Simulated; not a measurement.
## Pd3PbC (Pm-3m): a soft mode frozen in

Aim: this structure of Pd3PbC (Pm-3m) is to be tested for unstable modes, and one is followed downhill.

Main program and level: unnamed code; DFT PBEsol, scalar-relativistic, plane waves, PAW; PAW set soft_1.

## Step 1: Set-up

The structure is cubic, space group Pm-3m (No. 221). Conventional cell: a = 4.221 Å, b = 4.221 Å, c = 4.221 Å, α = 90.00°, β = 90.00°, γ = 90.00°. Nearest to Pd lie 2 C at 2.11 Å and 8 Pd at 2.98 Å and 4 Pb at 2.98 Å. Pb has 12 Pd at 2.98 Å nearest. Nearest to C lie 6 Pd at 2.11 Å. Farther neighbours are not listed.

## Step 2: The dispersion

The cell comes from relaxations at this level that are not shown. Stability and thermal properties need the whole zone. Linear response on a 4×4×4 q mesh gives force constants as far as a supercell of that size would.

input.yaml

```yaml
crystal:
  lattice:
    - [4.2208841651, 0.0, 0.0]
    - [0.0, 4.2208841651, 0.0]
    - [0.0, 0.0, 4.2208841651]
  atoms:
    - { symbol: Pd, position: [0.0, 0.5, 0.5] }
    - { symbol: Pd, position: [0.5, 0.5, 0.0] }
    - { symbol: Pd, position: [0.5, 0.0, 0.5] }
    - { symbol: Pb, position: [0.0, 0.0, 0.0] }
    - { symbol: C, position: [0.5, 0.5, 0.5] }
kpoints:
  mp_grid: { grid: [8, 8, 8] }
hamiltonian:
  xc: pbesol
  pseudopotentials: { kind: paw, paw: { folder: soft_1 }, xc_functional: pbe }
scf:
  occupations: { method: methfessel_paxton, width: 0.2 }
output:
  eigenvalues: true
phonons:
  method: dfpt
  qmesh: [4, 4, 4]
  temperatures: { t_max: 1000, t_step: 50 }
  qpath:
    path:
      - [[0.0, 0.0, 0.0], [0.0, 0.5, 0.0], [0.5, 0.5, 0.0], [0.0, 0.0, 0.0], [0.5, 0.5, 0.5], [0.0, 0.5, 0.0]]
      - [[0.5, 0.5, 0.5], [0.5, 0.5, 0.0]]
    npoints: 10
```

The run is started by

```sh
$ dft run input.yaml --threads 4 --pin off --max-ram 10240MiB --backend cpu --events-out ev --progress --plain --runs-dir out
```

Numbers of over 12 decimals in the logs are rounded to 6 here.

What it wrote:

```text
Engine: dft, aarch64-unknown-linux-gnu
Pseudopotentials: kind: paw
Pseudopotential: Pd, paw, valence charge 18, recommended cutoff 420 eV (normal), soft_1/Pd.paw
Pseudopotential: Pb, paw, valence charge 14, recommended cutoff 420 eV (normal), soft_1/Pb.paw
Pseudopotential: C, paw, valence charge 4, recommended cutoff 420 eV (normal), soft_1/C.paw
Functional definition: PBEsol
  exchange = pbesol_x
  correlation = pbesol_c
Crystal: 5 atoms, lattice volume = 75.199 Å³
Basis set: ecut = 420 eV, 1419 PW (Γ), exchange–correlation on 60×60×60 points (8 copies of the dense FFT grid, shifted against one another)
Bands: 44, of which v1, the nominal top of the filled ones, is band 36 counted from 1 (35 counted from 0)
Symmetry: 48 space group operations
k-points: 35 of 512
Non-local potential: Pd, projectors of the file, l = 0: 2, l = 1: 2, l = 2: 2, l = 3: 1
Non-local potential: Pb, projectors of the file, l = 0: 2, l = 1: 2, l = 2: 2, l = 3: 1
Non-local potential: C, projectors of the file, l = 0: 2, l = 1: 2, l = 2: 1
PAW form: soft (Blöchl's): semilocal exchange-correlation on the pseudo side does not see the compensation charge
PAW frozen core: Pd, regenerated for the run's functional, and the local potential with it (the file was generated under x = pbe(κ = 0.804, μ = 0.219515), c = pbe(β = 0.066725))
PAW frozen core: Pb, regenerated for the run's functional, and the local potential with it (the file was generated under x = pbe(κ = 0.804, μ = 0.219515), c = pbe(β = 0.066725))
PAW frozen core: C, regenerated for the run's functional, and the local potential with it (the file was generated under x = pbe(κ = 0.804, μ = 0.219515), c = pbe(β = 0.066725))
PAW one-centre angular grid: Pd, 590 points (default); XC on 64 Gauss nodes
PAW one-centre angular grid: Pb, 590 points (default); XC on 64 Gauss nodes
PAW one-centre angular grid: C, 110 points (default); XC on 64 Gauss nodes
Initial density: superposition of atomic densities (chi_scale 0.1, normalization cell, long waves kept (reshape's long-wave potential 0.00 eV rms))
Initial wavefunctions: pseudopotential atomic-orbital guess
Functional: x = pbesol(κ = 0.804, μ = 0.123457), c = pbesol(β = 0.046)
SCF iter   1: F=—  HF=-32728.992921 eV  |F-HF|=—  |Δ(HF+E_count)|=         —  Δρ=1.73e-1  dr2=2.82e1  ethr=3.10e-3  ⟨swp⟩=6.5  Hψ=6089  notcnv=0
preconditioner: auto → Kerker (q_TF=auto, 2.709 Å⁻¹)  [metal: Δε(μ)=0.007 eV  Ē_g=11.090 eV  σ=0.200 eV  W_gap=0.03  n_scr=26 (ndim 8)  ℏωp=29.7 eV  f_vac=0.000  D(μ)=7.41/eV (n_scr^D=92)]
SCF iter   2: F=—  HF=-32724.618723 eV  |F-HF|=—  |Δ(HF+E_count)|=    4.37e0  S|Δr|=    0.00e0  Δρ=8.13e-2  dr2=6.71e0  ethr=3.10e-3  ⟨swp⟩=2.0  Hψ=3153  notcnv=0  defer=69
SCF iter   3: F=—  HF=-32723.205267 eV  |F-HF|=—  |Δ(HF+E_count)|=    1.41e0  S|Δr|=    0.00e0  Δρ=1.47e-2  dr2=1.99e-1  ethr=3.10e-3  ⟨swp⟩=2.0  Hψ=2531  notcnv=0  defer=72
SCF iter   4: F=—  HF=-32723.169829 eV  |F-HF|=—  |Δ(HF+E_count)|=   3.54e-2  S|Δr|=    0.00e0  Δρ=2.99e-3  dr2=4.00e-3  ethr=2.76e-4  ⟨swp⟩=1.3  Hψ=1860  notcnv=0  defer=72
SCF iter   5: F=—  HF=-32723.170040 eV  |F-HF|=—  |Δ(HF+E_count)|=   2.11e-4  S|Δr|=    0.00e0  Δρ=5.24e-4  dr2=2.82e-4  ethr=5.55e-6  ⟨swp⟩=2.2  Hψ=2279  notcnv=0  defer=72
SCF iter   6: F=—  HF=-32723.170031 eV  |F-HF|=—  |Δ(HF+E_count)|=   9.79e-6  S|Δr|=    0.00e0  Δρ=1.60e-4  dr2=3.40e-5  ethr=3.92e-7  ⟨swp⟩=2.1  Hψ=2008  notcnv=0  defer=72
SCF iter   7: F=—  HF=-32723.170028 eV  |F-HF|=—  |Δ(HF+E_count)|=   2.65e-6  S|Δr|=    0.00e0  Δρ=4.25e-5  dr2=2.89e-6  ethr=4.72e-8  ⟨swp⟩=2.3  Hψ=2029  notcnv=0  defer=72
SCF iter   8: F=—  HF=-32723.170019 eV  |F-HF|=—  |Δ(HF+E_count)|=   8.69e-6  S|Δr|=    0.00e0  Δρ=8.94e-6  dr2=4.09e-8  ethr=4.01e-9  ⟨swp⟩=2.1  Hψ=2198  notcnv=0  defer=72
SCF iter   9: F=—  HF=-32723.170019 eV  |F-HF|=—  |Δ(HF+E_count)|=   1.70e-9  S|Δr|=    0.00e0  Δρ=1.73e-6  dr2=2.09e-9  ethr=5.69e-11  ⟨swp⟩=2.0  Hψ=2254  notcnv=0  defer=72
SCF iter  10: F=—  HF=-32723.170019 eV  |F-HF|=—  |Δ(HF+E_count)|=  6.18e-11  S|Δr|=    0.00e0  Δρ=4.04e-7  dr2=6.95e-11  ethr=2.91e-12  ⟨swp⟩=2.0  Hψ=2101  notcnv=0  defer=72
SCF iter  11: F=-32723.170019 eV  HF=-32723.170019 eV  |F-HF|=1.09e-11  |Δ(HF+E_count)|=    0.00e0  S|Δr|=    0.00e0  Δρ=1.02e-7  dr2=7.24e-12  ethr=1.00e-12  ⟨swp⟩=12.7  Hψ=8384  notcnv=0
SCF 1 converged in 11 iterations: F = -32723.170019 eV  dr2 = 7.24e-12
  greatest PAW one-centre occupation: 0.999 electrons in one spin orbital (limit 2), on the Pd atom at site 1 (counted from 0), in its partial waves of l = 0
Initial density: read from a saved state, or passed on in memory by an earlier SCF of this step, an earlier step, the calling program or the single point that the run made first
iter 1 solved again at ethr=1.63e-8 eV; its pass at ethr=3.10e-3 eV (dr2=1.17e-5 eV) is discarded
SCF iter   1: F=—  HF=-32723.170021 eV  |F-HF|=—  |Δ(HF+E_count)|=         —  Δρ=3.77e-7  dr2=1.81e-10  ethr=1.63e-8  ⟨swp⟩=3.8  Hψ=10095  notcnv=0
eigensolver tolerance schedule: the retry pair's looser diagonalisation over-reported the residual by 64815.61 of it (diagonalisation noise at 0.52 of the residual, at the tolerance the schedule requests for it); recorded, not acted on — ethr = c·dr2/N_el stays at c = 1.0e-1
preconditioner: auto → Kerker (q_TF=auto, 2.709 Å⁻¹)  [metal: Δε(μ)=0.013 eV  Ē_g=11.377 eV  σ=0.200 eV  W_gap=0.06  n_scr=26 (ndim 8)  ℏωp=29.7 eV  f_vac=0.000  D(μ)=2.84/eV (n_scr^D=26)]
SCF iter   2: F=—  HF=-32723.170019 eV  |F-HF|=—  |Δ(HF+E_count)|=   2.04e-6  S|Δr|=    0.00e0  Δρ=1.27e-7  dr2=1.64e-11  ethr=1.00e-12  ⟨swp⟩=3.6  Hψ=3568  notcnv=0
SCF iter   3: F=-32723.170019 eV  HF=-32723.170019 eV  |F-HF|=1.09e-11  |Δ(HF+E_count)|=  1.09e-11  S|Δr|=    0.00e0  Δρ=8.88e-8  dr2=8.56e-12  ethr=1.00e-12  ⟨swp⟩=5.2  Hψ=4026  notcnv=0
SCF 2 converged in 3 iterations: F = -32723.170019 eV  dr2 = 8.56e-12
  greatest PAW one-centre occupation: 0.999 electrons in one spin orbital (limit 2), on the Pd atom at site 0 (counted from 0), in its partial waves of l = 0
phonons: the bands overlap, so this run is a metal and interpolates without the dipole-dipole term. If the crystal is really an insulator or semiconductor, its LO-TO splitting is missing
NSCF: frozen V_eff on 35 k-points
NSCF: frozen V_eff on 125 k-points
DFPT response loops at q = (0, 0, 0) (fractional): preconditioner auto → Kerker (q_TF=auto, 2.709 Å⁻¹) (partly filled bands, converged f_vac=0.000); β = 1.00, the filter's whole step (`scf.mixing.beta` (0.50) is not read by the response loops under this deck's `scf.mixing.preconditioner`; to damp them name `kerker` or `kerker_dos`, under which they read `scf.mixing.beta`, and type it under 1.00, their step now; both keys bind the ground state too); Broyden in place of MSR1
NSCF: frozen V_eff on 400 k-points
DFPT response loops at q = (0, 0, 0.25) (fractional): mixed as the last ones told, above
NSCF: frozen V_eff on 250 k-points
DFPT response loops at q = (0, 0, -0.5) (fractional): mixed as the last ones told, above
NSCF: frozen V_eff on 640 k-points
DFPT response loops at q = (0, 0.25, 0.25) (fractional): mixed as the last ones told, above
NSCF: frozen V_eff on 400 k-points
DFPT response loops at q = (0, 0.25, -0.5) (fractional): mixed as the last ones told, above
NSCF: frozen V_eff on 250 k-points
DFPT response loops at q = (0, -0.5, -0.5) (fractional): mixed as the last ones told, above
NSCF: frozen V_eff on 1024 k-points
DFPT response loops at q = (0.25, 0.25, 0.25) (fractional): mixed as the last ones told, above
NSCF: frozen V_eff on 640 k-points
DFPT response loops at q = (0.25, 0.25, -0.5) (fractional): mixed as the last ones told, above
NSCF: frozen V_eff on 400 k-points
DFPT response loops at q = (0.25, -0.5, -0.5) (fractional): mixed as the last ones told, above
NSCF: frozen V_eff on 250 k-points
DFPT response loops at q = (-0.5, -0.5, -0.5) (fractional): mixed as the last ones told, above
SCF converged after 11 iterations
Stability not checked: this state was not tested for a lower state beside it, because cold or Methfessel-Paxton smearing, or corrected tetrahedra, fill the levels in a way that the test cannot read (fill_not_monotonic; see scf.lower_state_search)
Free energy (F): -32723.170019 eV
Harris-Foulkes:  -32723.170019 eV  (|F-HF|=1.09e-11)
Internal energy: -32723.174842 eV  (E = F + TS)
E sigma→0 (E₀):  -32723.171225 eV
Entropy (-TS):   0.004823 eV (0.965 meV/atom)
Fermi energy:    17.339798 eV
--- Per-component energies (eV) ---
  E_band       = -479.951817
  E_kinetic    = 1725.053660
  E_local      = -7169.232314  (includes V_loc(G=0)·N_el)
  E_nonlocal   = 1452.229091
  E_hartree    = 2897.593826
  E_xc         = -663.709297
  E_vxc        = -720.130305  (∫ρ·V_xc dr)
  E_paw        = -21577.905562  (= ΣΔE_a)
  E_vpaw       = -1563.060513  (= ΣTr[D̂ρ^β])
  E_aug_tail   = 0.000645  (compensation charges beyond the density's cutoff)
  E_ewald      = -9388.195737
  E_core_change = 0.990846  (= ΣΔE_core)
  E_smearing   = 0.004823  (= −TS)
  E_closure    = -0.000000  (closes the sum)
  Σ components = -32723.170019   (vs F -32723.170019, Δ=0.00e0)
--- Band table (eV; the first three rows and the last of 35) ---
  k-point 0: bands = [... 32 lower, 16.2090, 16.2090, 16.2090, 16.2156, 17.8035, 18.9118, 18.9118, 18.9118, ... 4 higher]
  k-point 1: bands = [... 32 lower, 16.1337, 16.2092, 16.3912, 16.3912, 17.5682, 19.1339, 19.1339, 19.3029, ... 4 higher]
  k-point 2: bands = [... 32 lower, 15.9035, 16.2097, 16.8248, 16.8248, 17.6331, 19.6209, 19.6882, 19.6882, ... 4 higher]
  k-point 34: bands = [... 32 lower, 15.3290, 16.0872, 16.0872, 16.0872, 16.4023, 18.9251, 18.9251, 18.9251, ... 4 higher]
--- Phonons (Γ-DFPT): 4 representative perturbations + reference (Σ response iterations 14) ---
  ASR residual: 7.760e-5 → 0.000e0 eV/Å²; symmetrization residual: 3.384e-6 eV/Å²
  ASR residual per site (eV/Å²): 7.76e-5 7.76e-5 7.76e-5 1.24e-5 9.34e-6
  Γ frequencies (cm⁻¹): -31.44 -31.44 -31.44 0.00 0.00 0.00 68.33 68.33 68.33 97.08 97.08 97.08 305.91 305.91 305.91
--- Phonons (arbitrary-q DFPT): 10 irreducible q on the 4×4×4 mesh ---
  q = [0.0000, 0.0000, 0.0000] (star 1, of the zone-centre solve; hermiticity 8.16e-7, symmetrization 4.95e-12): -31.44 -31.44 -31.44 0.00 0.00 0.00 68.33 68.33 68.33 97.08 97.08 97.08 305.91 305.91 305.91
  q = [0.0000, 0.0000, 0.2500] (star 6, 9 solved perturbations in 1560 linear systems a pass and spin channel, the states on 200 of 512 k-point pairs; hermiticity 7.30e-7, symmetrization 2.38e-12): -42.26 -42.26 32.30 45.55 45.55 62.12 71.82 71.82 89.58 93.88 93.88 127.19 326.21 326.21 448.20
  q = [0.0000, 0.0000, -0.5000] (star 3, 9 solved perturbations in 975 linear systems a pass and spin channel, the states on 125 of 512 k-point pairs; hermiticity 4.39e-7, symmetrization 3.51e-12): 28.25 36.00 36.00 56.87 56.87 75.06 90.43 90.43 92.94 94.89 94.89 138.20 336.26 336.26 522.30
  q = [0.0000, 0.2500, 0.2500] (star 12, 9 solved perturbations in 2460 linear systems a pass and spin channel, the states on 320 of 512 k-point pairs; hermiticity 5.71e-7, symmetrization 5.26e-13): -53.00 -48.62 13.34 44.56 61.10 64.69 64.85 89.37 92.36 99.22 114.36 133.43 328.19 435.41 466.60
  q = [0.0000, 0.2500, -0.5000] (star 12, 15 solved perturbations on 200 of 512 k-point pairs; hermiticity 5.19e-7, symmetrization 6.79e-14): -27.32 31.21 34.97 38.41 40.87 53.33 80.79 87.41 97.44 102.21 112.08 147.58 339.20 459.66 531.97
  q = [0.0000, -0.5000, -0.5000] (star 3, 9 solved perturbations in 975 linear systems a pass and spin channel, the states on 125 of 512 k-point pairs; hermiticity 4.99e-7, symmetrization 5.80e-13): -31.21 -31.21 22.39 22.39 34.39 52.31 77.94 83.62 101.64 101.64 109.91 161.99 354.31 541.53 541.53
  q = [0.2500, 0.2500, 0.2500] (star 8, 4 solved perturbations in 1376 linear systems a pass and spin channel, the states on 512 of 512 k-point pairs; hermiticity 3.08e-7, symmetrization 9.85e-13): -49.59 -9.00 -9.00 39.00 59.74 59.74 84.47 101.91 101.91 104.65 104.65 157.39 434.89 466.29 466.29
  q = [0.2500, 0.2500, -0.5000] (star 12, 9 solved perturbations in 2460 linear systems a pass and spin channel, the states on 320 of 512 k-point pairs; hermiticity 3.15e-7, symmetrization 1.51e-12): -3.35 4.74 21.71 45.13 47.42 56.13 97.59 101.25 104.01 106.99 111.18 172.77 461.67 468.52 537.17
  q = [0.2500, -0.5000, -0.5000] (star 6, 9 solved perturbations in 1560 linear systems a pass and spin channel, the states on 200 of 512 k-point pairs; hermiticity 4.21e-7, symmetrization 3.00e-13): 11.64 11.64 28.43 53.65 53.65 63.33 104.61 107.91 109.33 109.33 113.10 192.00 474.52 544.48 544.48
  q = [-0.5000, -0.5000, -0.5000] (star 1, 4 solved perturbations in 350 linear systems a pass and spin channel, the states on 125 of 512 k-point pairs; hermiticity 4.79e-7, symmetrization 3.23e-12): 22.80 22.80 22.80 74.59 74.59 74.59 115.59 115.59 116.30 116.30 116.30 211.61 553.10 553.10 553.10
  sum rule: each row above includes the acoustic sum rule's correction from the zone centre's row sums; it moved no ω² by more than (0.46 cm⁻¹)²
  mesh force constants: q→R imaginary residual 1.24e-18; ASR residual 7.760e-5 → 0.000e0 eV/Å²; symmetrization residual 8.882e-15 eV/Å²
  interpolated dispersion: 62 rows × 15 modes
  density of states and harmonic sums: on the 16×16×16 q-mesh, interpolated from the force constants of a 4×4×4 supercell (no non-analytic term)
  largest difference from the sums on the solved wave vectors: F 2.78e-2 eV, S 3.62e-5 and C_V 1.01e-5 eV/K
  zero-point energy: 0.134283 eV/cell   skipped modes (ω ≤ 0): 259, of them read as no rigid motion or as one in doubt: 256 (1.596e0 modes/cell left out, lowest -63.51 cm⁻¹)   left out of the sums: 1.06e-1 of the cell's modes: C_V's classical limit lies that fraction below 3 k_B per atom; for a crystal, a wire or a layer, F and S can be off by more, and a phonons.interpolated_qmesh denser along its periods is the remedy for the sampling
```

It took 21 min on 4 threads of Arm Neoverse V2, shared host; peak memory 3.9 GiB; 84 min of CPU time.

Numbers from this step:

| Property | Result |
| --- | --- |
| volume per atom | 15.04 Å³ |
| gap on the k-mesh | 0 eV |
| sum-rule residual before enforcement | 7.76e-5 eV/Å² |
| lowest frequency on the path | -62.50 cm⁻¹ |
| point group | m-3m |
| highest frequency on the path or at a solved wavevector | 553.1 cm⁻¹ |
| highest optical mode at the zone centre (no LO-TO term) | 305.9 cm⁻¹ |
| lowest optical zone-centre mode | -31.44 cm⁻¹ |
| lowest mode on the q mesh (acoustic modes at Γ apart) | -53 cm⁻¹ |

Frequencies (cm⁻¹) solved at each irreducible wavevector; negative means imaginary. Frequencies by wavevector, by row:

| q in reciprocal lattice units | star | mode 1 | mode 2 | mode 3 | mode 4 | mode 13 | mode 14 | mode 15 |
| --- | --- | --- | --- | --- | --- | --- | --- | --- |
| 0 0 0 | 1 | -31.4 | -31.4 | -31.4 | 0 | 305.9 | 305.9 | 305.9 |
| 0 0 0.25 | 6 | -42.3 | -42.3 | 32.3 | 45.5 | 326.2 | 326.2 | 448.2 |
| 0 0 -0.5 | 3 | 28.2 | 36 | 36 | 56.9 | 336.3 | 336.3 | 522.3 |
| 0 0.25 0.25 | 12 | -53 | -48.6 | 13.3 | 44.6 | 328.2 | 435.4 | 466.6 |
| 0 0.25 -0.5 | 12 | -27.3 | 31.2 | 35 | 38.4 | 339.2 | 459.7 | 532 |
| 0 -0.5 -0.5 | 3 | -31.2 | -31.2 | 22.4 | 22.4 | 354.3 | 541.5 | 541.5 |
| 0.25 0.25 0.25 | 8 | -49.6 | -9 | -9 | 39 | 434.9 | 466.3 | 466.3 |
| 0.25 0.25 -0.5 | 12 | -3.4 | 4.7 | 21.7 | 45.1 | 461.7 | 468.5 | 537.2 |
| 0.25 -0.5 -0.5 | 6 | 11.6 | 11.6 | 28.4 | 53.6 | 474.5 | 544.5 | 544.5 |
| -0.5 -0.5 -0.5 | 1 | 22.8 | 22.8 | 22.8 | 74.6 | 553.1 | 553.1 | 553.1 |

Interpolated from a 4×4×4 q mesh. The phonon branches at the labelled points (cm⁻¹):

| point | branch 1 | branch 2 | branch 3 | branch 4 | branch 12 | branch 13 | branch 14 | branch 15 |
| --- | --- | --- | --- | --- | --- | --- | --- | --- |
| Γ | -31 | -31 | -31 | 0 | 97 | 306 | 306 | 306 |
| halfway | -42 | -42 | 32 | 46 | 127 | 326 | 326 | 448 |
| X | 28 | 36 | 36 | 57 | 138 | 336 | 336 | 522 |
| halfway | -27 | 31 | 35 | 38 | 148 | 339 | 460 | 532 |
| M | -31 | -31 | 22 | 22 | 162 | 354 | 542 | 542 |
| halfway | -53 | -49 | 13 | 45 | 133 | 328 | 435 | 467 |
| Γ | -31 | -31 | -31 | 0 | 97 | 306 | 306 | 306 |
| halfway | -50 | -9 | -9 | 39 | 157 | 435 | 466 | 466 |
| R | 23 | 23 | 23 | 75 | 212 | 553 | 553 | 553 |
| halfway | -3 | 5 | 22 | 45 | 173 | 462 | 468 | 537 |
| X | 28 | 36 | 36 | 57 | 138 | 336 | 336 | 522 |
| jump to R | 23 | 23 | 23 | 75 | 212 | 553 | 553 | 553 |
| halfway | 12 | 12 | 28 | 54 | 192 | 474 | 544 | 544 |
| M | -31 | -31 | 22 | 22 | 162 | 354 | 542 | 542 |

Symmetry leaves 10 wavevectors to solve. The lowest mode among them, the acoustic zeros apart, lies at q = (0, 0.25, 0.25) and is imaginary, 53.0i cm⁻¹, so the energy falls along it. Between them the interpolated path dips to 63i cm⁻¹.

## Step 3: The mode frozen in, largest atomic shift 0 Å

The mode followed lies at Γ with frequency 31.4i cm⁻¹ and is 3-fold degenerate, one of the unstable modes though not the softest. At small amplitude the distorted cell has space group no. 38 by a symmetry search on the positions. The undistorted cell that holds it gives the zero of energy on the same k mesh.

input.yaml, the sections that differ from step 2:

```yaml
output:
  forces: true
  stress: true
  eigenvalues: true
# crystal, kpoints, hamiltonian, scf: as in step 2
# phonons: removed
```

What it wrote:

```text
[...]
Crystal: 5 atoms, lattice volume = 75.199 Å³
Basis set: ecut = 420 eV, 1419 PW (Γ), exchange–correlation on 60×60×60 points (8 copies of the dense FFT grid, shifted against one another)
Bands: 44, of which v1, the nominal top of the filled ones, is band 36 counted from 1 (35 counted from 0)
Symmetry: 48 space group operations
[...]
k-points: 35 of 512
[...]
k-point 0: bands = [... 32 lower, 16.2090, 16.2090, 16.2090, 16.2156, 17.8035, 18.9118, 18.9118, 18.9118, ... 4 higher]
  k-point 1: bands = [... 32 lower, 16.1337, 16.2092, 16.3913, 16.3913, 17.5682, 19.1339, 19.1339, 19.3029, ... 4 higher]
  k-point 2: bands = [... 32 lower, 15.9035, 16.2097, 16.8248, 16.8248, 17.6331, 19.6209, 19.6882, 19.6882, ... 4 higher]
  k-point 34: bands = [... 32 lower, 15.3290, 16.0872, 16.0872, 16.0872, 16.4023, 18.9252, 18.9252, 18.9252, ... 4 higher]
[key lines of the parts left out:]
SCF converged after 8 iterations
Free energy (F): -32723.170019 eV
Fermi energy:    17.339805 eV
P = ⅓ Tr σ = -0.0002 GPa (-0.002 kbar)
```

Elapsed: 1.6 s, on 4 threads; peak memory 0.48 GiB; 5.7 s of CPU time.

Numbers from this step:

* pressure: -2.04e-4 GPa
* energy from the undistorted cell: 0 meV/atom

The run ends at a pressure of 0.00 GPa.

(Part 1 of 2 ends here.)

[Logs are printed without paths, hosts, clocks, repeated set-up lines and the standing remarks that a program may print on its own settings, such as how far it seeks lower states.]

[Hosts, paths, dates, database ids (printed as entryN), source tags and the programs' standing remarks are cut or masked in the printed files.]
